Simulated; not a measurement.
Records of electronic-structure calculations.

## 1T-CoClI monolayer in a perpendicular field

The cell holds 3 atoms: 1 I, 1 Co and 1 Cl. Cell: a = 3.733 Å, b = 3.733 Å, c = 20.874 Å, α = 90.0°, β = 90.0°, γ = 120.0°. Vacuum lies along c.

| Quantity | Value |
| --- | --- |
| method | plane-wave DFT, PBE-D3(BJ), built-in PAW (and 2 further levels or steps) |
| program | unnamed code |
| settings of one run | cutoff 420 eV, 18×18×1 k-mesh, smearing width 0.05 eV, collinear spin, 1 layers, stack 1T-CoClI monolayer, PAW set soft 2, starting moments 0.15 2.33 0.15 μB |
| cost | 11 runs, 5.5 min in all on 4 threads of Intel Xeon Platinum 8488C (Sapphire Rapids), shared host (the runs of this entry) |
| notes | The run is spin-polarised, with a total moment of 2.81 μB a cell (absolute 2.86). The program’s warnings: dispersion switch in reach and xc potential rough in thin density. There is no gap over 0.03 eV, with or without the field. For an open d or f shell that can be the fault of a semilocal functional without a Hubbard term. Spin-orbit coupling is left out, which matters for the bands of elements this heavy. |
| gap without field | none |
| work function, upper face | 5.78 eV |
| step between the vacuum levels | 0.670 eV |
| equivalent conductor thickness, atoms held | 4.75 Å |
| equivalent conductor thickness, atoms relaxed | 4.96 Å |

The induced dipole equals that of a perfect conductor 4.75 Å thick, while the outer atoms lie 2.87 Å apart. The two faces differ: the vacuum level above lies 0.67 eV higher than the one below.

[Hosts, paths, dates, database ids (printed as entryN), source tags and the programs' standing remarks are cut or masked in the printed files.]

[Maps of the electrostatic potential energy from the program leave out the sawtooth potential of an applied field or a dipole correction, so their vacuum need not be flat; planar profiles and work functions include it.]
